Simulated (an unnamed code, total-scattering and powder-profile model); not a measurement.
**A powder scan of CaV2In2**

Simulated profile: kinematic lines, pseudo-Voigt shape with a Gaussian part from the instrument and a Lorentzian part 0.9λ/(D cos θ) + 4ε tan θ from the sample; no absorption or asymmetry.

Set-up: X-rays of λ = 0.3542 Å; 2° to 15° in steps of 0.005°; instrument width H² = U tan²θ + V tan θ + W with U = 0.000804, V = -8.52e-05, W = 8.77e-05 deg²; strongest peak 100000 counts, Poisson noise, background 5 % of it at low angle. The phase is pure CaV2In2. A made-up structure: cell and coordinates come from a PBEsol relaxation of a made-up starting structure. Peaks picked from the smoothed scan:

```
2θ (°)  height  FWHM (°)
 3.709    22.8     0.025
 4.962     5.7     0.027
 6.511     5.2     0.026
 7.224     1.4     0.022
 7.423    15.1     0.018
 7.495   100.0     0.026
 9.213    34.4     0.027
 9.880    21.9     0.028
 9.934     8.6     0.018
10.365     5.0     0.027
10.467     1.4     0.024
11.143     5.6     0.028
11.841    12.3     0.027
12.916     5.3     0.026
13.043    10.7     0.029
13.565     2.9     0.027
13.805     2.2     0.025
13.884     3.4     0.030
14.477     9.0     0.029
14.591     1.2     0.025
14.877     1.3     0.023
```

Picked widths are read at half the prominence, so those of peaks with close neighbours or at the end of the range are artefacts.

Q: What cell do the peaks give, and how far can it be trusted?

On tetragonal axes (1/d² = (h² + k²)/a² + l²/c²) the peaks free of neighbours at other d are 3.709° = 002, 4.962° = 101, 6.511° = 110, 7.423° = 004, 7.495° = 112, 9.213° = 200, 10.365° = 105, 11.143° = 006, 11.841° = 204, 12.916° = 116, 13.043° = 220, 13.565° = 222, 13.805° = 107, 13.884° = 215, 14.477° = 206. Least squares on the picked positions gives a = 4.4104 Å, c = 10.9442 Å, r.m.s. 0.0003° in 2θ. The other picked peaks are weak, overlap or lie at the end of the range, and are left out of the fit.

The simulation used a = 4.4104 Å, c = 10.9443 Å in I4/mmm, with crystallites of 100 nm and microstrain 0.0002; 23 lines above 0.2 % of the strongest lie in the range and 21 maxima were picked. The fitted edges miss the true ones by up to 0.0001 Å.

All indices obey h+k+l=2n, so the lattice is body-centred (I). The space group sets no further condition on zones or rows. Absences alone leave I4, I-4, I4/m, I422, I4mm, I-4m2, I-42m and I4/mmm; intensities must choose among them.

Measured cost: 98 s on 4 threads of Intel Xeon Platinum 8488C (Sapphire Rapids), shared host (unnamed code, cell relaxation, PBEsol, spin-polarised, CaV2In2, 5 atoms, k-mesh 9×9×9, cutoff 420 eV).

[Logs are printed without paths, hosts, clocks, repeated set-up lines and the standing remarks that a program may print on its own settings, such as how far it seeks lower states.]

[A formula made up here can match a known compound.]
